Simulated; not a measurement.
# B on Cu(110): change of the work function, part 4 of 4

Wanted: Δφ(θ) for B/Cu(110), starting from the hollow site.

Plane-wave DFT, PBE, built-in PAW.

So far, work function, upper face (eV): step 2 (the clean slab) 4.43; step 3 (37 atoms, coverage 0.111 ML, cell 3x3) 4.64; step 4 (17 atoms, coverage 0.25 ML, cell 2x2) 4.95.

## (5) The covered slab, k-mesh 6×6×1, coverage 0.5 ML (continued)

Step by step:

```tsv
step	energy less that of the first step (eV)	largest force component (eV/Å)
1	0.0000	3.1756
2	-0.4943	2.3067
3	-1.0805	0.4444
4	-1.0903	0.1502
5	-1.0939	0.0196
```

The run keeps the 8 symmetry operations that it works with, so distortions that break them were not tested.

The atoms that moved most (Å):

```tsv
atom	dx	dy	dz	length
Cu3	0.000	0.000	-0.228	0.228
Cu11	0.000	0.000	-0.228	0.228
Cu12	0.000	0.091	0.196	0.216
Cu4	0.000	0.091	0.196	0.216
Cu8	0.000	-0.091	0.196	0.216
Cu16	0.000	-0.091	0.196	0.216
Cu15	0.000	0.000	0.164	0.164
Cu7	0.000	0.000	0.164	0.164
```

Final coordinates:

```xyz
18
Lattice="7.2200 0.0000 0.0000 0.0000 5.1053 0.0000 0.0000 0.0000 22.3950" Properties=species:S:1:pos:R:3
Cu    1.8050    1.2763    9.0000
Cu    0.0000    0.0000   10.2763
Cu    1.8050    1.2763   11.4008
Cu    0.0000    0.0912   12.9910
Cu    1.8050    3.8290    9.0000
Cu    0.0000    2.5527   10.2763
Cu    1.8050    3.8290   11.7926
Cu    0.0000    2.4615   12.9910
Cu    5.4150    1.2763    9.0000
Cu    3.6100    0.0000   10.2763
Cu    5.4150    1.2763   11.4008
Cu    3.6100    0.0912   12.9910
Cu    5.4150    3.8290    9.0000
Cu    3.6100    2.5527   10.2763
Cu    5.4150    3.8290   11.7926
Cu    3.6100    2.4615   12.9910
B     1.8050    1.2763   13.3330
B     5.4150    1.2763   13.3330
```

The relaxation took 5 steps and lowered the energy by 1.1 eV; the largest force on the free atoms ends at 0.020 eV/Å.

The covered face has 5.05 eV, +0.61 eV against the clean one; the bare back face has moved by -0.29 eV, a measure of how thin the slab is.

## (6) Adsorbate added, k-mesh 12×12×1, coverage 1 ML

System of this step: Cu4B (B/Cu(110)). The cell holds 5 atoms: 4 Cu and 1 B. Cell: a = 3.610 Å, b = 2.553 Å, c = 22.395 Å, α = 90.0°, β = 90.0°, γ = 90.0°. Vacuum lies along c.

Another coverage, to see how the dipoles act on each other as their distance changes.

The input, input.yaml:

```yaml
crystal:
  lattice:
    - [3.61, 0.0, 0.0]
    - [0.0, 2.5526554801, 0.0]
    - [0.0, 0.0, 22.3950408427]
  atoms:
    - { symbol: Cu, position: [0.5, 0.5, 0.4018746857] }
    - { symbol: Cu, position: [0.0, 0.0, 0.4588662201] }
    - { symbol: Cu, position: [0.5, 0.5, 0.5192531577] }
    - { symbol: Cu, position: [0.0, 0.0, 0.5713336686] }
    - { symbol: B, position: [0.5, 0.5, 0.5981253143] }
kpoints:
  mp_grid: { grid: [12, 12, 1] }
hamiltonian:
  xc: pbe
scf:
  occupations: { method: fermi_dirac, width: 0.1 }
  convergence: { dr2_threshold: 1.0e-08 }
efield:
  axis: 3
  dipole_correction: true
  ramp_position: 0.97
  ramp_width: 0.06
relax:
  f_tol: 0.02
  max_steps: 60
  constraints: [{ sites: [0, 1] }]
output:
  write_potential: true
  write_density: true
  volumetric_format: npy
```

The run is started by

```
$ dft run input.yaml --threads 4 --pin off --max-ram 16384MiB --backend cpu --events-out ev --progress --plain --runs-dir out
```

Numbers of over 12 decimals in the logs are rounded to 6 here.

The log of the run:

```text
[...]
Crystal: 5 atoms, lattice volume = 206.372 Å³
Basis set: ecut = 420 eV, 4051 PW (Γ), exchange–correlation on 50×36×300 points (8 copies of the dense FFT grid, shifted against one another)
Bands: 48, of which v1, the nominal top of the filled ones, is band 40 counted from 1 (39 counted from 0)
Symmetry: 4 space group operations
[...]
--- Relaxed structure (6 steps of the walk, 6 accepted, 0 SCFs on fresh bases) ---
  F+E_penalty+E_count = -26653.64518146 eV   max|allowed force component| = 2.926e-3 eV/Å
  atoms:
    - { symbol: Cu, position: [0.5, 0.5, 0.4018746857] }
    - { symbol: Cu, position: [0.0, 0.0, 0.458866] }
    - { symbol: Cu, position: [0.5, 0.5, 0.514893] }
    - { symbol: Cu, position: [0.0, 0.0, 0.596590] }
    - { symbol: B, position: [0.5, 0.5, 0.604324] }
[key lines of the parts left out:]
SCF converged after 8 iterations
Free energy (F): -26653.645181 eV
Fermi energy:    0.828806 eV
Dipole field:    D = -0.042410 V/Å  (p = -0.048369 e·Å, saw-weighted, corrected)
Work function:   Φ+ = 5.1722 eV   Φ− = 4.2224 eV
```

The job ended after 88 s (4 threads of Arm Neoverse V1, shared host; peak memory 0.72 GiB).

Relaxation path:

```tsv
step	energy less that of the first step (eV)	largest force component (eV/Å)
1	0.0000	3.7012
2	-0.2608	2.5553
3	-0.5838	0.3782
4	-0.6393	0.2056
5	-0.6459	0.0345
6	-0.6461	0.0029
```

The run keeps the 4 symmetry operations that it works with, so distortions that break them were not tested.

The atoms that moved most (Å):

```tsv
atom	dx	dy	dz	length
Cu4	0.000	0.000	0.566	0.566
B5	0.000	0.000	0.139	0.139
Cu3	0.000	0.000	-0.098	0.098
```

Final coordinates:

```
Cu B
1.0
     3.61000    0.00000    0.00000
     0.00000    2.55266    0.00000
     0.00000    0.00000   22.39504
Cu B
4 1
Direct
  0.50000 0.50000 0.40187
  0.00000 0.00000 0.45887
  0.50000 0.50000 0.51489
  0.00000 0.00000 0.59659
  0.50000 0.50000 0.60432
```

Running mean over 1.276 Å of the planar mean; the ramp of the sawtooth is left out. Table of electron's electrostatic potential energy less the Fermi level by z:

```tsv
z (Å)	electron's electrostatic potential energy less the Fermi level (eV)
3	4.22
4	4.22
5	4.22
6	4.20
7	3.97
8	0.787
9	-7.58
10	-8.82
11	-9.15
12	-5.49
13	-10.2
14	-7.29
15	4.10
16	5.11
17	5.17
18	5.17
19	5.17
```

The relaxation took 6 steps and lowered the energy by 0.65 eV; the largest force on the free atoms ends at 0.0029 eV/Å.

The covered face has 5.17 eV, +0.74 eV against the clean one; the bare back face has moved by -0.20 eV, a measure of how thin the slab is. The added atoms end 0.2 Å over the highest substrate atom on average, so this is no overlayer any more.

## (7) Work function against coverage

This step: plane-wave DFT, PBE, built-in PAW; work function against coverage.

The runs are now put side by side.

Numbers from this step:

- work function of the clean face: 4.434 eV
- largest change of the work function: 0.7382 eV

Table of work function of the covered face by coverage:

```tsv
coverage (adsorbates/nm²)	work function of the covered face (eV)
0.00	4.43
1.21	4.64
2.71	4.95
5.43	5.05
10.85	5.17
```

The dipole per adsorbate comes from the change of the cell's dipole. Coverage, by row:

```tsv
coverage (1/nm²)	coverage (ML)	work function (eV)	change (eV)	dipole per adsorbate, positive end outwards (debye)	mean height of the added atoms over the highest substrate atom (Å)
1.206	0.1111	4.643	0.2093	-0.608	0.4739
2.713	0.25	4.949	0.5149	-0.612	0.4775
5.426	0.5	5.048	0.6138	-0.443	0.342
10.85	1	5.172	0.7382	-0.231	0.1732
```

## (8) Summary of results

| Item | Value |
| --- | --- |
| work function of the clean face | 4.43 eV |
| work function at 0.11 ML | 4.64 eV |
| work function at 0.25 ML | 4.95 eV |
| work function at 0.5 ML | 5.05 eV |
| work function at 1 ML | 5.17 eV |
| dipole per adsorbate at 0.11 ML, positive end outwards | -0.61 D |

What this shows: B raises the work function of Cu(110) at the lowest coverage, by 0.21 eV: the adsorbate layer has its negative end outwards. The dipole per adsorbate falls from 0.61 to 0.23 D as the layer fills. Neighbouring dipoles depolarise each other, and heights and bonding change with coverage too. At some coverage the adsorbate ends level with or under the highest substrate atom. The slab has 4 layers, at the tabulated experimental lattice constant, one starting site was run, and quantum-size effects of a slab this thin can reach one or two tenths of an eV.

[Logs are printed without paths, hosts, clocks, repeated set-up lines and the standing remarks that a program may print on its own settings, such as how far it seeks lower states.]

[Hosts, paths, dates, database ids (printed as entryN), source tags and the programs' standing remarks are cut or masked in the printed files.]

[Maps of the electrostatic potential energy from the program leave out the sawtooth potential of an applied field or a dipole correction, so their vacuum need not be flat; planar profiles and work functions include it.]
